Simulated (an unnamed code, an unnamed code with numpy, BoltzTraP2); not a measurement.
# What limits the mobility in Ca2TeS (invented, started as alpha-NaFeO2)

Aim: how strongly do carriers in Ca2TeS (invented, started as alpha-NaFeO2) couple to the lattice, and what mobility can be expected? The cell was relaxed beforehand at this level; its volume lies 4.3 % under that of the starting entry.

Program: the unnamed code. Level of theory: DFT PBEsol, scalar-relativistic, plane waves, PAW. Results are calculated unless marked as measured.

## 1. Starting point

The structure is trigonal, space group R-3m (No. 166). Conventional cell: a = 4.200 Å, b = 4.200 Å, c = 20.803 Å, α = 90.00°, β = 90.00°, γ = 120.00°. Nearest to S lie 6 Ca at 2.88 Å. Te has 6 Ca at 3.09 Å nearest. Nearest to Ca lie 3 S at 2.88 Å and 3 Te at 3.09 Å. Farther neighbours and most contacts between anions are not listed.

## 2. Tighter thresholds

The runs that follow take small differences, which need a base closer to rest than an ordinary relaxation gives.

The input, input.yaml:

```yaml
crystal:
  lattice:
    - [2.099794409, 1.2123168673, 6.9344910641]
    - [-2.099794409, 1.2123168673, 6.9344910641]
    - [0.0, -2.4246337345, 6.9344910641]
  atoms:
    - { symbol: S, position: [1.0, 0.0, 0.0] }
    - { symbol: Te, position: [0.5, 0.5, 0.5] }
    - { symbol: Ca, position: [0.2585886154, 0.2585886154, 0.2585886154] }
    - { symbol: Ca, position: [0.7414113846, 0.7414113846, 0.7414113846] }
kpoints:
  mp_grid: { grid: [9, 9, 9] }
hamiltonian:
  xc: pbesol
scf:
  occupations: { method: fixed }
output:
  forces: true
  stress: true
  eigenvalues: true
relax:
  adjacent_minimum: "off"
  f_tol: 0.001
  max_steps: 60
  cell: { stress_tol: 0.01 }
```

Run with:

```sh
> dft run input.yaml --threads 2 --pin off --max-ram 5120MiB --backend cpu --events-out ev --progress --plain --runs-dir out
```

Numbers of over 12 decimals in the logs are rounded to 6 here.

The log of the run:

```text
[...]
cell:  # Å, volume = 105.9153 Å³
    - [2.099794, 1.212317, 6.934491]
    - [-2.099794, 1.212317, 6.934491]
    - [0.0, -2.424634, 6.934491]
  atoms:
    - { symbol: S, position: [1.0, 0.0, 0.0] }
    - { symbol: Te, position: [0.500000, 0.500000, 0.500000] }
    - { symbol: Ca, position: [0.258589, 0.258589, 0.258589] }
    - { symbol: Ca, position: [0.741411, 0.741411, 0.741411] }
[key lines of the parts left out:]
SCF converged after 6 iterations
Free energy (F): -11381.435218 eV
Fermi energy:    7.553407 eV
P = ⅓ Tr σ = -0.0004 GPa (-0.004 kbar)
```

Elapsed: 15 s, on 2 threads of Arm Neoverse V1, shared host; peak memory 0.49 GiB; 29 s of CPU time.

Little changed from the start: no atom moved by 0.005 Å and no cell edge by 0.1 %.

Numbers from this step:

```
free energy                         : -11381.4352 eV
pressure                            : -4.10e-4 GPa
energy per atom                     : -2845.3588 eV
volume per atom                     : 26.48 Å³
VBM k                               : 0, 0, 0
CBM k                               : 0.1111, -0.4444, -0.4444
gap on the ground-state mesh        : 1.200 eV
direct gap on the ground-state mesh : 2.124 eV
```

## 3. Curvature at the band edges

The curvature is taken from levels at small steps around each extremum, in 13 directions and at two step lengths.

input.yaml, the sections that differ from step 2:

```yaml
scf:
  occupations: { method: gaussian, width: 0.01 }
  n_extra_bands: 10
output:
  eigenvalues: true
  eigenstates:
    kpoints:
      - [0.0, -0.5, -0.5]
      - [0.002673541, -0.502673541, -0.5]
      - [0.00154357, -0.49845643, -0.50308714]
      - [0.008829268, -0.491170732, -0.491170732]
      - [0.002981948, -0.500799011, -0.502182937]
      - [0.000799011, -0.502981948, -0.497817063]
      - [0.008133715, -0.495647244, -0.493756765]
      - [-0.004352756, -0.508133715, -0.506243235]
      [... 98 more points cut here ...]
checkpoint:
  read: start.run
  write: ck
  compress: false
  write_wavefunctions: false
  write_every: 100000
# crystal, kpoints, hamiltonian: as in step 2
# relax: removed
```

The log of the run:

```text
Warning: checkpoint.read: basis.xc_grid differs: saved 2, current 1 (points along each axis for each point of the dense box; where the key is left out runs that use forces, runs that use the stress, dielectric runs by a finite field, finite-displacement phonons, runs of phonons.displacement_patterns under a GGA or a meta-GGA, phonons by method: dfpt, dielectric runs by the response, runs on support functions, runs on [...]
[...]
--- Band table (eV; the first three rows and the last of 85) ---
  k-point 0: bands = [... 17 lower, 5.3448, 6.9008, 7.5534, 7.5534, 10.1120, 10.4263, 10.4263, 10.5167, ... 6 higher]
  k-point 1: bands = [... 17 lower, 5.3334, 6.6984, 6.9429, 7.3835, 10.3083, 10.3828, 10.7096, 10.7723, ... 6 higher]
  k-point 2: bands = [... 17 lower, 5.3003, 5.8303, 6.3868, 7.0503, 10.0487, 10.8478, 11.1764, 11.2528, ... 6 higher]
  k-point 84: bands = [... 17 lower, 5.4172, 5.6744, 6.8269, 7.1423, 10.1809, 10.6056, 10.9387, 11.3306, ... 6 higher]
[key lines of the parts left out:]
SCF converged after 3 iterations
Free energy (F): -11381.435243 eV
Fermi energy:    8.153453 eV
```

Run time: 11 s. Hardware: 2 threads; peak memory 0.49 GiB; 21 s of CPU time.

This step gave:

```yaml
gap: 1.163 eV
least_direct_gap_at_the_extrema: 2.105 eV
```

Principal masses from central differences at 0.008 and 0.03 1/Å; none where several bands meet, where no mass tensor could be fitted or where the gap at the point is too small for a parabola. Band extrema:

```
      band  point  k1    k2    k3  valleys in the zone  degeneracy  E - E_VBM (eV)  direct gap there (eV)  m1 (m_e)  m2 (m_e)  m3 (m_e)  DOS mass of one valley (m_e)  conductivity mass (m_e)  non-parabolicity (1/eV)
conduction      F   0  -0.5  -0.5                    3           1           1.163                  2.105     0.253     0.283      1.42                         0.467                    0.366                        -
   valence      Γ   0     0     0                    1           2               0                  2.559         -         -         -                             -                        -                        -
```

The refined gap is 1.163 eV, 37 meV under the value on the ground-state mesh, which misses an extremum. Spin–orbit coupling is left out, and with these heavy atoms it can move the edges and change the masses.

## 4. Deformation potentials

Levels of different cells share no zero. Differences between bands need none; single edges are taken against a deep semicore band.

This step: DFT PBEsol, scalar-relativistic, plane waves, PAW (unnamed code with numpy post-processing).

Numbers from this step:

```yaml
modulus_for_uniform_scaling_voigt: 49.4 GPa
conduction_volume_potential: 5.569 eV, from the deepest semicore band
valence_volume_potential: 2.273 eV, from the deepest semicore band
longitudinal_constants: 89.2, 89.2, 83 GPa, along x, y and z of the run's Cartesian frame, ions relaxed
effective_acoustic_potentials: 5.55, 4.52 eV, electrons and holes, as the scattering model takes them: the volume part, with a shear part where a uniaxial potential or b and d were obtained; below cubic symmetry the r.m.s. over the strain directions that were run, each counted once
bulk_modulus: 49.4 GPa
volume_deformation_potential_of_the_gap: 3.296 eV, dE_gap/dlnV
pressure_coefficient_of_the_gap: -66.8 meV/GPa
```

Central differences at +-0.005; hydro per unit volume strain; mean over a degenerate set; potential at the nuclei: smooth potential under a Gaussian of 0.2 Å, mean over atoms; neither reference gives absolute potentials. Deformation, by row:

```
strain        band  point  kx (Å⁻¹)  ky (Å⁻¹)  kz (Å⁻¹)  dE/d(strain), from the electrostatic potential at the nuclei (eV)  the same from the deepest semicore band (eV)  lowest branch less the mean (eV)  highest branch less the mean (eV)
 hydro  conduction      F     0.748     0.432    -0.302                                                                  -                                         5.569                                 -                                  -
 hydro     valence      Γ         0         0         0                                                                  -                                         2.273                                 0                                  0
    xx  conduction      F     0.748     0.432    -0.302                                                                  -                                         5.728                                 -                                  -
    xx  conduction      F         0    -0.864    -0.302                                                                  -                                         5.391                                 -                                  -
    xx     valence      Γ         0         0         0                                                                  -                                         0.478                            -2.677                              2.677
    zz  conduction      F     0.748     0.432    -0.302                                                                  -                                         5.483                                 -                                  -
    zz     valence      Γ         0         0         0                                                                  -                                         5.783                                 0                                  0
```

One per cent more volume, by uniform scaling, moves the gap of 1.16 eV by +33 meV.

## 5. Zone-centre phonons and dielectric response

Polar scattering is set by the two dielectric constants and the longitudinal optical modes, which linear response at the zone centre gives.

This step: DFT PBEsol, scalar-relativistic, plane waves, PAW (unnamed code).

input.yaml, the sections that differ from step 3:

```yaml
scf:
  occupations: { method: fixed }
output:
  eigenvalues: true
phonons:
  method: dfpt
  dielectric: true
  rigid_motions: translations
# crystal, kpoints, hamiltonian: as in step 3
# checkpoint: removed
```

The log of the run:

```text
[...]
Crystal: 4 atoms, lattice volume = 105.915 Å³
Basis set: ecut = 420 eV, 2045 PW (Γ), exchange–correlation on 100×100×100 points (8 copies of the dense FFT grid, shifted against one another)
Bands: 26, of which v1, the nominal top of the filled ones, is band 21 counted from 1 (20 counted from 0)
Symmetry: 12 space group operations
k-points: 205 of 729 (irreducible under 2 space group operations, time reversal used)
[...]
optical modes at Γ + LO–TO along q̂ = [1.0000, 0.0000, 0.0000]:
      ω (cm⁻¹)  modes    IR ((D/Å)²/amu)
[...]
optical modes at Γ + LO–TO along q̂ = [0.0000, 1.0000, 0.0000]:
      ω (cm⁻¹)  modes    IR ((D/Å)²/amu)
[...]
optical modes at Γ + LO–TO along q̂ = [0.0000, 0.0000, 1.0000]:
      ω (cm⁻¹)  modes    IR ((D/Å)²/amu)
[...]
171.48      1             0.2359
        197.91      2            22.7650
        247.01      1             0.0000
        288.06      1            12.2545
[key lines of the parts left out:]
SCF converged after 9 iterations
Free energy (F): -11381.435218 eV
Fermi energy:    7.553407 eV
```

The job ended after 9 min (2 threads; peak memory 2.6 GiB; 18 min of CPU time).

Numbers from this step:

```yaml
point_group: -3m
```

ε∞:

```
6.36 0.00 0.00
0.00 6.36 0.00
0.00 0.00 6.12
```

ε₀ (ions relaxed, fixed cell):

```
12.83  0.00  0.00
 0.00 12.83  0.00
 0.00  0.00 12.55
```

Born charge (rows field, columns displacement) (e), principal values of the symmetric part by kind of site:

```
atom  atoms with these values    low  middle   high   mean
  S1                        1  -2.60   -2.52  -2.52  -2.54
 Te2                        1  -2.24   -2.21  -2.21  -2.22
 Ca3                        2   2.36    2.36   2.42   2.38
```

In full for Ca3:

```
2.36 0.00 0.00
0.00 2.36 0.00
0.00 0.00 2.42
```

Transverse modes. Infrared lines, with heights relative to the strongest:

```
position (cm⁻¹)  label  IR intensity ((D/A)^2/amu), degenerate modes summed, relative
            127     Eu                                                            4.4
            151     Eg                                                            0.0
            163    A2u                                                             11
            198     Eu                                                            100
            211    A2u                                                             43
            247    A1g                                                            0.0
```

No LO-TO term; unit eigenvectors of the mass-weighted matrix. Modes at Γ, with each element's share of the kinetic energy:

```
mode  frequency (cm⁻¹)  symmetry  S %  Te %  Ca %
   1               0.0         -   13    53    33
   2               0.0         -   13    53    33
   3               0.0         -   13    53    33
   4             126.9        Eu   31    45    25
   5             126.9        Eu   31    45    25
   6             151.1        Eg    0     0   100
   7             151.1        Eg    0     0   100
   8             163.3       A2u   11    47    43
   9             197.9        Eu   56     2    42
  10             197.9        Eu   56     2    42
  11             211.2       A2u   76     0    24
  12             247.0       A1g    0     0   100
```

Displacements in mode 5 (126.9 cm⁻¹), the largest set to 1:
```
S1  -1.00  0.00  0.00
Te2  0.61  0.00  0.00
Ca3 -0.57  0.00  0.00
Ca4 -0.57  0.00  0.00
```

Displacements in mode 8 (163.3 cm⁻¹), the largest set to 1:
```
S1   0.00  0.00 -0.80
Te2  0.00  0.00  0.83
Ca3  0.00  0.00 -1.00
Ca4  0.00  0.00 -1.00
```

The ions raise the dielectric constant from 6.28 to 12.7, as means over the axes. At Γ itself the modes leave out the LO-TO term; with it the longitudinal polar modes lie above their transverse partners.

## 6. Models fed with these numbers

The masses and dielectric data now enter closed formulas: Feynman's polaron for polar coupling, and, with the potentials and the stiffness, relaxation times for acoustic, polar and impurity scattering.

This step: DFT PBEsol, scalar-relativistic, plane waves, PAW (unnamed code with numpy post-processing).

Numbers from this step:

| Item | Value |
| --- | --- |
| electron hydrogenic level | 30.7 meV, effective-mass donor or acceptor, conductivity mass and static constant |
| electron bohr radius | 18.4 Å |
| hole hydrogenic level | 49.3 meV, effective-mass donor or acceptor, conductivity mass and static constant |
| hole bohr radius | 11.5 Å |
| Fröhlich estimate of the gap shift | -80.1 meV, zero-point, weak-coupling estimate |
| Wannier exciton binding | 77.9, 18.9 meV, with eps_inf and with eps_static |

Parabolic valleys; elastic rates added, polar scattering with in-scattering (Rode's ladder). Electrons at 300 K, model:

```
n = N_ionised (cm^-3)  mobility (cm²/Vs)  |S| (uV/K)  conductivity (S/cm)  power factor (uW/cm K²)
              1.00e15                104        1052               0.0166                   0.0184
              1.00e16                103         854                0.165                     0.12
              1.00e17               98.8         659                 1.58                    0.687
              1.00e18               86.3         471                 13.8                     3.06
              1.00e19               71.7         286                  115                     9.41
              1.00e20               66.3         123                 1060                     16.1
```

[end of part 1 of 2]

[Launcher and loader lines and one remark on files are left out of these logs.]

[Logs are printed without paths, hosts, clocks, repeated set-up lines and the standing remarks that a program may print on its own settings, such as how far it seeks lower states.]

[Hosts, paths, dates, database ids (printed as entryN), source tags and the programs' standing remarks are cut or masked in the printed files.]
